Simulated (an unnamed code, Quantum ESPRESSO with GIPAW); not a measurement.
# From local structure to NMR parameters in Si4B2Ca5O16

The model is a borosilicate glass of 27 atoms, Si4B2Ca5O16, relaxed by DFT.

```tsv
atom	surroundings	further	mean bond (Å)	bridge angle (°)
Si1	Q3	next 3 Si	1.643	129
Si2	Q2	next 2 Si	1.651	146
Si3	Q3	next 1 B, 2 Si	1.643	140
Si4	Q2	next 1 B, 1 Si	1.643	125
B5	B[3]	-	1.396	-
B6	B[3]	next 2 Si	1.389	125
```

Q: Estimate the NMR parameters of these atoms (PBE; GIPAW shieldings, PAW field gradients).

Shifts follow from reference lines fitted to measured solids with this functional and these files. 11B: δ = (94.1 − σ) / 0.982, zero at BF3·OEt2, fitted to 4 measured sites in BN, Ca(BH4)2, CaB2Si2O8 and Na2Al2B2O7, with a scatter of 0.19 ppm (standard error over the points kept); 29Si: δ = (307.6 − σ) / 1.246, zero at TMS, fitted to 11 measured sites in Al2Si2O5(OH)4, Al2SiO5, BaSiO3, Li2Si2O5, LiAlSi2O6, Mg3Si4O10(OH)2, Na2Si2O5, SiO2 and SrLi2SiO4 and others, with a scatter of 1.4 ppm (standard error over the points kept). Those crystals were relaxed in atoms and cell by the unnamed code on the PAW set used for this model (soft_1). The σ that goes into the lines is σ_iso plus the shape term of a spherical sample, 7.4 ppm here. No line is used for 43Ca: fewer than four measured compounds were at hand. NaBH4 (an ordered model of a disordered phase, 8 ppm off the line) was left out of the boron fit. The silicon line rests on four-coordinate oxides alone.

σ_iso holds no macroscopic shape term. C_Q is for 11B.

```tsv
atom	σ_iso (ppm)	span (ppm)	δ_iso (ppm)	C_Q (MHz)	η_Q
Si1	404.1	88.3	-83.4	-	-
Si2	416.0	120.9	-93.0	-	-
Si3	415.8	84.3	-92.8	-	-
Si4	403.1	114.9	-82.6	-	-
B5	65.2	7.4	21.9	2.50	0.03
B6	71.0	52.7	15.9	2.42	0.52
```

The mean 29Si shift doesn't fall clearly at every step from Q2 to Q3 here (-0.3 ppm per bridge), as the usual order would have it; the next neighbours differ from site to site, which moves the shift too. A cell this small, quenched at 20 K/ps, samples local units but gives no reliable shares of them. Strain and the lack of motion tend to raise the couplings of tetrahedral and modifier sites above measured ones. The k mesh (2×2×2, shifted) is coarse and was not converged for this cell.

Wall times in the study that this comes from, which may hold more runs than are used here (PBE, Ca5Si4B2O16, 27 atoms, k-mesh 2×2×2), on shared hosts:

| program | run | cutoff | hardware | wall time |
| --- | --- | --- | --- | --- |
| unnamed code | SCF and fields at the nuclei | 420 eV | 4 threads of Arm Neoverse V1 | 11 s |

Each time is that of one step. Some steps read the files of earlier runs, which need not all be listed here.

[Logs are printed without paths, hosts, clocks, repeated set-up lines and the standing remarks that a program may print on its own settings, such as how far it seeks lower states.]

[Hosts, paths, dates, database ids (printed as entryN), source tags and the programs' standing remarks are cut or masked in the printed files.]

[Where a shifted k mesh is named, it is that of the shielding runs; field gradients and relaxations by the unnamed code can have run on the unshifted mesh.]

[This study's Quantum ESPRESSO runs used a patched development version (8.0dev).]
